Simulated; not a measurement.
## Br on Sc(0001): change of the work function

Aim: the work function of Sc(0001) at several coverages of Br (hcp site), and the dipole that each adsorbate carries.

Method: plane-wave DFT, PBEsol, built-in PAW, in the first sound run; inputs show where later runs differ.

## 1. Starting point

The cell holds 4 atoms: 4 Sc. Its edges and angles: a = 3.310 Å, b = 3.310 Å, c = 25.914 Å, α = 90.0°, β = 90.0°, γ = 60.0°. Vacuum lies along c.

## 2. The clean slab

The bare slab comes first, as the zero from which every change is counted. The two lowest layers are held at bulk places and the upper ones relax. The dipole correction removes the false field that a one-sided slab makes across the periodic vacuum, so each face gets a flat vacuum level of its own.

Contents of input.yaml:

```yaml
crystal:
  lattice:
    - [3.31, 0.0, 0.0]
    - [1.655, 2.8665440865, 0.0]
    - [0.0, 0.0, 25.91421]
  atoms:
    - { symbol: Sc, position: [0.6666666667, 0.6666666667, 0.3472998019] }
    - { symbol: Sc, position: [0.0, 0.0, 0.449099934] }
    - { symbol: Sc, position: [0.6666666667, 0.6666666667, 0.550900066] }
    - { symbol: Sc, position: [0.0, 0.0, 0.6527001981] }
kpoints:
  mp_grid: { grid: [10, 10, 1] }
hamiltonian:
  xc: pbesol
scf:
  occupations: { method: fermi_dirac, width: 0.1 }
  convergence: { dr2_threshold: 1.0e-08 }
efield:
  axis: 3
  dipole_correction: true
  ramp_position: 0.97
  ramp_width: 0.06
relax:
  f_tol: 0.02
  max_steps: 60
  constraints: [{ sites: [0, 1] }]
output:
  write_potential: true
  write_density: true
  volumetric_format: npy
```

Run with:

```sh
$ dft run input.yaml --threads 8 --pin off --max-ram 12288MiB --backend cpu --events-out ev --progress --plain --runs-dir out
```

Numbers of over 12 decimals in the logs are rounded to 6 here.

The log of the run:

```text
Engine: dft, aarch64-unknown-linux-gnu
Pseudopotentials: kind: paw
Pseudopotential: Sc, paw, valence charge 11, recommended cutoff 420 eV (normal), Sc.paw
Functional definition: PBEsol
  exchange = pbesol_x
  correlation = pbesol_c
Crystal: 4 atoms, lattice volume = 245.881 Å³
Basis set: ecut = 420 eV, 4875 PW (Γ), exchange–correlation on 48×48×360 points (8 copies of the dense FFT grid, shifted against one another)
Bands: 27, of which v1, the nominal top of the filled ones, is band 22 counted from 1 (21 counted from 0)
Symmetry: 6 space group operations
k-points: 14 of 100 (time reversal used)
Non-local potential: Sc, projectors of the file, l = 0: 3, l = 1: 2, l = 2: 3, l = 3: 1
PAW form: soft (Blöchl's): semilocal exchange-correlation on the pseudo side does not see the compensation charge
PAW frozen core: Sc, regenerated for the run's functional, and the local potential with it (the file was generated under x = pbe(κ = 0.804, μ = 0.219515), c = pbe(β = 0.066725))
PAW one-centre angular grid: Sc, 590 points (default); XC on 64 Gauss nodes
Initial density: superposition of atomic densities (neutral atoms: chi_scale 0, normalization atom), corrected by the library's trained network
Initial wavefunctions: pseudopotential atomic-orbital guess
Functional: x = pbesol(κ = 0.804, μ = 0.123457), c = pbesol(β = 0.046)
SCF iter   1: F=—  HF=-8443.933158 eV  |F-HF|=—  |Δ(HF+E_count)|=         —  Δρ=3.42e-3  dr2=1.58e-1  ethr=1.77e-3  p=-0.000 e·Å  D=-6.41e-14 V/Å  ΔV_dip=0.00 eV  dr2_dipole=1.30e-6  V_vac-E_F(+/−)=3.58/3.58 eV  ⟨swp⟩=7.2  Hψ=3894  notcnv=0
efield: sawtooth ramp at fractional position 0.9700 (set: `efield.ramp_position`, or a place that a band, a saddle search or an elastic batch's reference lends), width 0.0600; the density the first Hamiltonian is built on has a dipole p = -0.000 e·Å; the dipole correction subtracts the counter field D = -6.41e-14 V/Å, which shifts the + side's vacuum level by +0.00 eV against the − side's; the planar-averaged density in the ramp window peaks in size at 2.2e-5 e/Å³
automatic band count: the SCF goes on with 32 bands, as 27 were too few: the levels above may hold too much charge
preconditioner: auto → LDOS  [metal: Δε(μ)=0.018 eV  Ē_g=2.474 eV  σ=0.100 eV  W_gap=0.05  n_scr=16 (ndim 8)  ℏωp=8.2 eV  f_vac=0.519  D(μ)=9.46/eV (n_scr^D=98)  β→1.0]
SCF iter   2: F=—  HF=-8443.925252 eV  |F-HF|=—  |Δ(HF+E_count)|=   7.91e-3  Δρ=1.63e-3  dr2=4.98e-3  ethr=3.59e-4  p=0.000 e·Å  D=2.86e-6 V/Å  ΔV_dip=-0.00 eV  dr2_dipole=1.35e-6  V_vac-E_F(+/−)=3.66/3.66 eV  ⟨swp⟩=2.0  Hψ=728  notcnv=0
SCF iter   3: F=—  HF=-8443.924733 eV  |F-HF|=—  |Δ(HF+E_count)|=   5.19e-4  Δρ=5.25e-4  dr2=1.27e-3  ethr=1.13e-5  p=-0.000 e·Å  D=-5.62e-6 V/Å  ΔV_dip=0.00 eV  dr2_dipole=5.83e-8  V_vac-E_F(+/−)=3.67/3.67 eV  ⟨swp⟩=2.6  Hψ=857  notcnv=0
SCF iter   4: F=—  HF=-8443.924557 eV  |F-HF|=—  |Δ(HF+E_count)|=   1.76e-4  Δρ=1.32e-4  dr2=2.69e-4  ethr=2.88e-6  p=-0.000 e·Å  D=-7.20e-7 V/Å  ΔV_dip=0.00 eV  dr2_dipole=4.76e-9  V_vac-E_F(+/−)=3.68/3.68 eV  ⟨swp⟩=2.6  Hψ=661  notcnv=0
SCF iter   5: F=—  HF=-8443.924562 eV  |F-HF|=—  |Δ(HF+E_count)|=   5.30e-6  Δρ=4.56e-5  dr2=1.29e-5  ethr=6.11e-7  p=-0.000 e·Å  D=-6.65e-7 V/Å  ΔV_dip=0.00 eV  dr2_dipole=5.23e-11  V_vac-E_F(+/−)=3.68/3.68 eV  ⟨swp⟩=1.0  Hψ=448  notcnv=0
SCF iter   6: F=—  HF=-8443.924584 eV  |F-HF|=—  |Δ(HF+E_count)|=   2.22e-5  Δρ=1.33e-5  dr2=1.73e-6  ethr=2.93e-8  p=-0.000 e·Å  D=-1.13e-7 V/Å  ΔV_dip=0.00 eV  dr2_dipole=1.21e-10  V_vac-E_F(+/−)=3.69/3.69 eV  ⟨swp⟩=2.6  Hψ=693  notcnv=0
SCF iter   7: F=—  HF=-8443.924501 eV  |F-HF|=—  |Δ(HF+E_count)|=   8.31e-5  Δρ=8.30e-6  dr2=2.49e-7  ethr=3.92e-9  p=-0.000 e·Å  D=-2.04e-7 V/Å  ΔV_dip=0.00 eV  dr2_dipole=4.89e-11  V_vac-E_F(+/−)=3.69/3.69 eV  ⟨swp⟩=2.9  Hψ=780  notcnv=0
SCF iter   8: F=—  HF=-8443.924501 eV  |F-HF|=—  |Δ(HF+E_count)|=   7.45e-8  Δρ=2.68e-6  dr2=4.51e-8  ethr=5.67e-10  p=0.000 e·Å  D=3.19e-9 V/Å  ΔV_dip=-0.00 eV  dr2_dipole=8.99e-12  V_vac-E_F(+/−)=3.69/3.69 eV  ⟨swp⟩=2.0  Hψ=705  notcnv=0
SCF iter   9: F=—  HF=-8443.924501 eV  |F-HF|=—  |Δ(HF+E_count)|=   1.67e-8  Δρ=1.06e-6  dr2=1.16e-8  ethr=2.27e-11  p=-0.000 e·Å  D=-2.43e-8 V/Å  ΔV_dip=0.00 eV  dr2_dipole=5.70e-13  V_vac-E_F(+/−)=3.70/3.70 eV  ⟨swp⟩=8.6  Hψ=2421  notcnv=0
SCF iter  10: F=-8443.924501 eV  HF=-8443.924501 eV  |F-HF|=4.11e-10  |Δ(HF+E_count)|=   5.60e-9  Δρ=3.03e-7  dr2=1.14e-9  ethr=2.27e-11  p=0.000 e·Å  D=6.93e-9 V/Å  ΔV_dip=-0.00 eV  dr2_dipole=8.37e-14  V_vac-E_F(+/−)=3.70/3.70 eV  ⟨swp⟩=7.4  Hψ=1993  notcnv=0
SCF 1 converged in 10 iterations: F = -8443.924501 eV  dr2 = 1.14e-9
  greatest PAW one-centre occupation: 0.998 electrons in one spin orbital (limit 2), on the Sc atom at site 2 (counted from 0), in its partial waves of l = 0
relax step   1: F+E_penalty+E_count = -8443.92450115 eV  Δ(F+E_penalty+E_count) = +0.000e0 eV  max|allowed force component| = 3.795e-1 eV/Å  Δτ_max = 0.0000 Å  (10 SCF iters, accepted)
Bands: 32, of which v1, the nominal top of the filled ones, is band 22 counted from 1 (21 counted from 0)
Initial density: handed on by an earlier stage of this run
Initial wavefunctions: those handed on with the density
SCF iter   1: F=—  HF=-8444.045752 eV  |F-HF|=—  |Δ(HF+E_count)|=         —  Δρ=7.70e-3  dr2=1.79e0  ethr=3.10e-3  p=0.000 e·Å  D=1.71e-8 V/Å  ΔV_dip=-0.00 eV  dr2_dipole=8.18e-3  V_vac-E_F(+/−)=3.74/3.74 eV  ⟨swp⟩=3.7  Hψ=1209  notcnv=0
efield: sawtooth ramp at fractional position 0.9700 (set: `efield.ramp_position`, or a place that a band, a saddle search or an elastic batch's reference lends), width 0.0600; the density the first Hamiltonian is built on has a dipole p = 0.000 e·Å; the dipole correction subtracts the counter field D = 1.71e-8 V/Å, which shifts the + side's vacuum level by -0.00 eV against the − side's; the planar-averaged density in the ramp window peaks in size at 3.7e-7 e/Å³
preconditioner: auto → LDOS  [metal: Δε(μ)=0.023 eV  Ē_g=2.502 eV  σ=0.100 eV  W_gap=0.06  n_scr=16 (ndim 8)  ℏωp=8.2 eV  f_vac=0.527  D(μ)=8.29/eV (n_scr^D=74)  β→1.0]
SCF iter   2: F=—  HF=-8443.977643 eV  |F-HF|=—  |Δ(HF+E_count)|=   6.81e-2  Δρ=3.31e-3  dr2=2.65e-1  ethr=3.10e-3  p=0.015 e·Å  D=1.12e-2 V/Å  ΔV_dip=-0.29 eV  dr2_dipole=1.52e-1  V_vac-E_F(+/−)=3.42/3.72 eV  ⟨swp⟩=2.1  Hψ=646  notcnv=0
SCF iter   3: F=—  HF=-8443.969125 eV  |F-HF|=—  |Δ(HF+E_count)|=   8.52e-3  Δρ=1.33e-3  dr2=5.13e-2  ethr=6.03e-4  p=0.007 e·Å  D=4.97e-3 V/Å  ΔV_dip=-0.13 eV  dr2_dipole=7.14e-3  V_vac-E_F(+/−)=3.58/3.71 eV  ⟨swp⟩=2.4  Hψ=549  notcnv=0
[...]
SCF iter   9: F=—  HF=-8443.967543 eV  |F-HF|=—  |Δ(HF+E_count)|=   1.32e-7  Δρ=4.03e-6  dr2=1.68e-7  ethr=3.56e-9  p=0.004 e·Å  D=2.67e-3 V/Å  ΔV_dip=-0.07 eV  dr2_dipole=5.82e-10  V_vac-E_F(+/−)=3.63/3.70 eV  ⟨swp⟩=2.4  Hψ=613  notcnv=0
SCF iter  10: F=—  HF=-8443.967543 eV  |F-HF|=—  |Δ(HF+E_count)|=   1.98e-8  Δρ=1.54e-6  dr2=1.54e-8  ethr=3.83e-10  p=0.004 e·Å  D=2.65e-3 V/Å  ΔV_dip=-0.07 eV  dr2_dipole=1.67e-10  V_vac-E_F(+/−)=3.63/3.70 eV  ⟨swp⟩=2.3  Hψ=649  notcnv=0
SCF iter  11: F=-8443.967543 eV  HF=-8443.967543 eV  |F-HF|=7.20e-10  |Δ(HF+E_count)|=   8.86e-9  Δρ=5.03e-7  dr2=2.41e-9  ethr=2.27e-11  p=0.004 e·Å  D=2.64e-3 V/Å  ΔV_dip=-0.07 eV  dr2_dipole=8.49e-10  V_vac-E_F(+/−)=3.63/3.70 eV  ⟨swp⟩=8.2  Hψ=2347  notcnv=0
SCF 2 converged in 11 iterations: F = -8443.967543 eV  dr2 = 2.41e-9
relax step   2: F+E_penalty+E_count = -8443.96754325 eV  Δ(F+E_penalty+E_count) = -4.304e-2 eV  max|allowed force component| = 8.553e-2 eV/Å  Δτ_max = 0.1942 Å  (11 SCF iters, accepted)
iter 1 solved again at ethr=2.52e-3 eV; its pass at ethr=3.10e-3 eV (dr2=1.11e0 eV) is discarded
SCF iter   1: F=—  HF=-8443.999668 eV  |F-HF|=—  |Δ(HF+E_count)|=         —  Δρ=4.77e-3  dr2=9.59e-1  ethr=2.52e-3  p=0.004 e·Å  D=2.64e-3 V/Å  ΔV_dip=-0.07 eV  dr2_dipole=1.03e-1  V_vac-E_F(+/−)=3.65/3.72 eV  ⟨swp⟩=1.0  Hψ=1636  notcnv=0
efield: sawtooth ramp at fractional position 0.9700 (set: `efield.ramp_position`, or a place that a band, a saddle search or an elastic batch's reference lends), width 0.0600; the density the first Hamiltonian is built on has a dipole p = 0.004 e·Å; the dipole correction subtracts the counter field D = 2.64e-3 V/Å, which shifts the + side's vacuum level by -0.07 eV against the − side's; the planar-averaged density in the ramp window peaks in size at 2.4e-7 e/Å³
preconditioner: auto → LDOS  [metal: Δε(μ)=0.035 eV  Ē_g=2.506 eV  σ=0.100 eV  W_gap=0.09  n_scr=16 (ndim 8)  ℏωp=8.2 eV  f_vac=0.529  D(μ)=8.73/eV (n_scr^D=86)  β→1.0]
SCF iter   2: F=—  HF=-8443.972513 eV  |F-HF|=—  |Δ(HF+E_count)|=   2.72e-2  Δρ=1.72e-3  dr2=1.86e-2  ethr=2.18e-3  p=0.010 e·Å  D=7.15e-3 V/Å  ΔV_dip=-0.19 eV  dr2_dipole=7.08e-3  V_vac-E_F(+/−)=3.53/3.71 eV  ⟨swp⟩=1.3  Hψ=452  notcnv=0
SCF iter   3: F=—  HF=-8443.971241 eV  |F-HF|=—  |Δ(HF+E_count)|=   1.27e-3  Δρ=7.06e-4  dr2=8.98e-3  ethr=4.22e-5  p=0.006 e·Å  D=4.46e-3 V/Å  ΔV_dip=-0.12 eV  dr2_dipole=1.16e-5  V_vac-E_F(+/−)=3.59/3.70 eV  ⟨swp⟩=2.1  Hψ=713  notcnv=0
SCF iter   4: F=—  HF=-8443.971046 eV  |F-HF|=—  |Δ(HF+E_count)|=   1.95e-4  Δρ=3.05e-4  dr2=1.44e-3  ethr=2.04e-5  p=0.006 e·Å  D=4.34e-3 V/Å  ΔV_dip=-0.11 eV  dr2_dipole=3.57e-7  V_vac-E_F(+/−)=3.59/3.70 eV  ⟨swp⟩=1.1  Hψ=450  notcnv=0
SCF iter   5: F=—  HF=-8443.971004 eV  |F-HF|=—  |Δ(HF+E_count)|=   4.16e-5  Δρ=7.26e-5  dr2=3.97e-5  ethr=3.27e-6  p=0.005 e·Å  D=3.89e-3 V/Å  ΔV_dip=-0.10 eV  dr2_dipole=1.14e-5  V_vac-E_F(+/−)=3.60/3.70 eV  ⟨swp⟩=1.0  Hψ=448  notcnv=0
SCF iter   6: F=—  HF=-8443.971047 eV  |F-HF|=—  |Δ(HF+E_count)|=   4.26e-5  Δρ=2.48e-5  dr2=3.54e-6  ethr=9.03e-8  p=0.005 e·Å  D=3.56e-3 V/Å  ΔV_dip=-0.09 eV  dr2_dipole=1.30e-6  V_vac-E_F(+/−)=3.61/3.70 eV  ⟨swp⟩=2.0  Hψ=702  notcnv=0
SCF iter   7: F=—  HF=-8443.970973 eV  |F-HF|=—  |Δ(HF+E_count)|=   7.34e-5  Δρ=1.32e-5  dr2=4.27e-6  ethr=8.05e-9  p=0.005 e·Å  D=3.36e-3 V/Å  ΔV_dip=-0.09 eV  dr2_dipole=1.01e-6  V_vac-E_F(+/−)=3.61/3.70 eV  ⟨swp⟩=2.0  Hψ=696  notcnv=0
SCF iter   8: F=—  HF=-8443.970973 eV  |F-HF|=—  |Δ(HF+E_count)|=   2.35e-7  Δρ=4.14e-6  dr2=1.67e-7  ethr=8.05e-9  p=0.004 e·Å  D=3.25e-3 V/Å  ΔV_dip=-0.08 eV  dr2_dipole=4.38e-8  V_vac-E_F(+/−)=3.62/3.70 eV  ⟨swp⟩=1.4  Hψ=456  notcnv=0
SCF iter   9: F=—  HF=-8443.970973 eV  |F-HF|=—  |Δ(HF+E_count)|=   5.91e-8  Δρ=2.04e-6  dr2=5.46e-8  ethr=3.80e-10  p=0.004 e·Å  D=3.18e-3 V/Å  ΔV_dip=-0.08 eV  dr2_dipole=3.48e-9  V_vac-E_F(+/−)=3.62/3.70 eV  ⟨swp⟩=2.0  Hψ=621  notcnv=0
SCF iter  10: F=-8443.970973 eV  HF=-8443.970973 eV  |F-HF|=1.42e-9  |Δ(HF+E_count)|=   1.09e-8  Δρ=7.98e-7  dr2=4.37e-9  ethr=2.27e-11  p=0.004 e·Å  D=3.17e-3 V/Å  ΔV_dip=-0.08 eV  dr2_dipole=3.12e-10  V_vac-E_F(+/−)=3.62/3.70 eV  ⟨swp⟩=6.9  Hψ=2488  notcnv=0
SCF 3 converged in 10 iterations: F = -8443.970973 eV  dr2 = 4.37e-9
relax step   3: F+E_penalty+E_count = -8443.97097349 eV  Δ(F+E_penalty+E_count) = -3.430e-3 eV  max|allowed force component| = 1.470e-2 eV/Å  Δτ_max = 0.0967 Å  (10 SCF iters, accepted)
NSCF: frozen V_eff on 14 k-points
the band table was solved once a step of the walk had ended and its energy, with any forces and stress, was formed, with the checks that follow a solve (2024 applications of the Hamiltonian). They found nothing against the state; the energy, forces and stress were not computed again (output.eigenvalues in the input reference)
WARN: The output density's exchange-correlation potential varies sharply where the density is thin. Do not read a vacuum level from v_tot or v_xc, or from such a field of the output density. On a cell that repeats whose density bears no net charge and no dipole along the vacuum's axis use v_es (v_loc + v_h of the components); under efield.dipole_correction with no amplitude use v_es + v_field, which holds any externa [...]
SCF converged after 10 iterations
Free energy (F): -8443.970973 eV
Harris-Foulkes:  -8443.970973 eV  (|F-HF|=1.42e-9)
Internal energy: -8443.655289 eV  (E = F + TS)
E sigma→0 (E₀):  -8443.813131 eV
Entropy (-TS):   -0.315685 eV (-78.921 meV/atom)
Fermi energy:    1.631285 eV
Dipole field:    D = 0.003145 V/Å  (p = 0.004274 e·Å, saw-weighted, corrected)
Work function:   Φ+ = 3.6186 eV   Φ− = 3.7001 eV
Levels:          The Fermi level and band energies are counted from a zero that moves with the ramp; work functions are not
--- Per-component energies (eV) ---
  E_band       = -1009.797473
  E_kinetic    = 1038.516099
  E_local      = -33640.360128  (includes V_loc(G=0)·N_el)
  E_nonlocal   = 339.036284
  E_hartree    = 16113.354515
  E_xc         = -409.754057
  E_vxc        = -509.393000  (∫ρ·V_xc dr)
  E_paw        = -3728.514286  (= ΣΔE_a)
  E_vpaw       = -464.327159  (= ΣTr[D̂ρ^β])
  E_aug_tail   = 0.000041  (compensation charges beyond the density's cutoff)
  E_efield     = 0.000007  (sawtooth field / dipole correction)
  E_vefield    = 0.013355  (∫n·V_field dr)
  E_ewald      = 11843.550136
  E_core_change = 0.516100  (= ΣΔE_core)
  E_smearing   = -0.315685  (= −TS)
  E_closure    = -0.000000  (closes the sum)
  Σ components = -8443.970973   (vs F -8443.970973, Δ=0.00e0)
--- Forces (eV/Å), atoms counted from 1 ---
  atom   1  Sc     0.00000000     0.00000000     0.36870464
  atom   2  Sc     0.00000000     0.00000000    -0.39235758
  atom   3  Sc     0.00000000    -0.00000000     0.00895803
  atom   4  Sc     0.00000000     0.00000000     0.01470339
  max |Σ_I F_I| component: 8.48e-6 eV/Å
--- Band table (eV; the first three rows and the last of 14) ---
  k-point 0: bands = [... 18 lower, -1.4565, -0.3958, 1.6938, 1.7469, 2.2996, 2.7692, 2.9604, 2.9604, ... 6 higher]
  k-point 1: bands = [... 18 lower, -1.2579, -0.2097, 1.7068, 1.7838, 2.1667, 2.6602, 2.7908, 2.8520, ... 6 higher]
  k-point 2: bands = [... 18 lower, -0.7143, 0.2765, 1.6259, 1.7333, 1.9466, 2.3352, 2.3912, 2.6693, ... 6 higher]
  k-point 13: bands = [... 18 lower, 1.0210, 1.1510, 1.2196, 1.4658, 1.6639, 1.9530, 2.0510, 2.2085, ... 6 higher]
--- Relaxed structure (3 steps of the walk, 3 accepted, 0 SCFs on fresh bases) ---
  F+E_penalty+E_count = -8443.97097349 eV   max|allowed force component| = 1.470e-2 eV/Å
  atoms:
    - { symbol: Sc, position: [0.666667, 0.666667, 0.3472998019] }
    - { symbol: Sc, position: [0.0, 0.0, 0.449099934] }
    - { symbol: Sc, position: [0.666667, 0.666667, 0.547244] }
    - { symbol: Sc, position: [-9.388419386500273e-18, -3.755367754600107e-18, 0.641475] }
```

Run time: 3.8 s. Hardware: 8 threads of Arm Neoverse V2, shared host; peak memory 0.75 GiB.

Relaxation path:

| step | energy less that of the first step (eV) | largest force component (eV/Å) |
| --- | --- | --- |
| 1 | 0.0000 | 0.3795 |
| 2 | -0.0430 | 0.0855 |
| 3 | -0.0465 | 0.0147 |

Forces are held to the 6 operations that the run works with; a distortion that breaks them can't arise in this run.

The atoms that moved most (Å):

```
atom     dx     dy      dz  length
 Sc4  0.000  0.000  -0.291   0.291
 Sc3  0.000  0.000  -0.095   0.095
```

Numbers from this step:

```
energy at zero smearing        : -8443.8131 eV
work function, upper face      : 3.619 eV
work function, lower face      : 3.700 eV
dipole along the normal        : 0.004274 e·Å
step between the vacuum levels : -0.08150 eV
```

Running mean over 2.638 Å of the planar mean; the ramp of the sawtooth is left out. Electron's electrostatic potential energy less the Fermi level against z:

z (Å), electron's electrostatic potential energy less the Fermi level (eV) and a bar from the least value:
```
      3.5       3.70 ##############################
      4.0       3.70 ##############################
      4.5       3.69 ##############################
      5.0       3.67 ##############################
      5.5       3.61 ##############################
      6.0       3.44 #############################
      6.5       3.02 ############################
      7.0       1.95 #########################
      7.5      -0.41 ##################
      8.0      -3.43 ########
      8.5      -5.14 ###
      9.0      -5.50 ##
      9.5      -5.36 ###
     10.0      -5.19 ###
     10.5      -5.10 ###
     11.0      -5.07 ###
     11.5      -5.12 ###
     12.0      -5.26 ###
     12.5      -5.53 ##
     13.0      -5.65 ##
     13.5      -5.35 ###
     14.0      -5.15 ###
     14.5      -5.28 ###
     15.0      -5.84 #
     15.5      -6.20 
     16.0      -5.85 #
     16.5      -5.61 ##
     17.0      -5.32 ###
     17.5      -4.02 #######
     18.0      -1.23 ###############
     18.5       1.43 #######################
     19.0       2.76 ###########################
     19.5       3.28 #############################
     20.0       3.50 #############################
     20.5       3.57 ##############################
     21.0       3.60 ##############################
     21.5       3.61 ##############################
     22.0       3.62 ##############################
     22.5       3.62 ##############################
```

The relaxation took 3 steps and lowered the energy by 0.046 eV; the largest force on the free atoms ends at 0.015 eV/Å.

The work function of the upper face is 3.62 eV.

(Part 1 of 6 ends here.)

[Logs are printed without paths, hosts, clocks, repeated set-up lines and the standing remarks that a program may print on its own settings, such as how far it seeks lower states.]

[Hosts, paths, dates, database ids (printed as entryN), source tags and the programs' standing remarks are cut or masked in the printed files.]

[Maps of the electrostatic potential energy from the program leave out the sawtooth potential of an applied field or a dipole correction, so their vacuum need not be flat; planar profiles and work functions include it.]
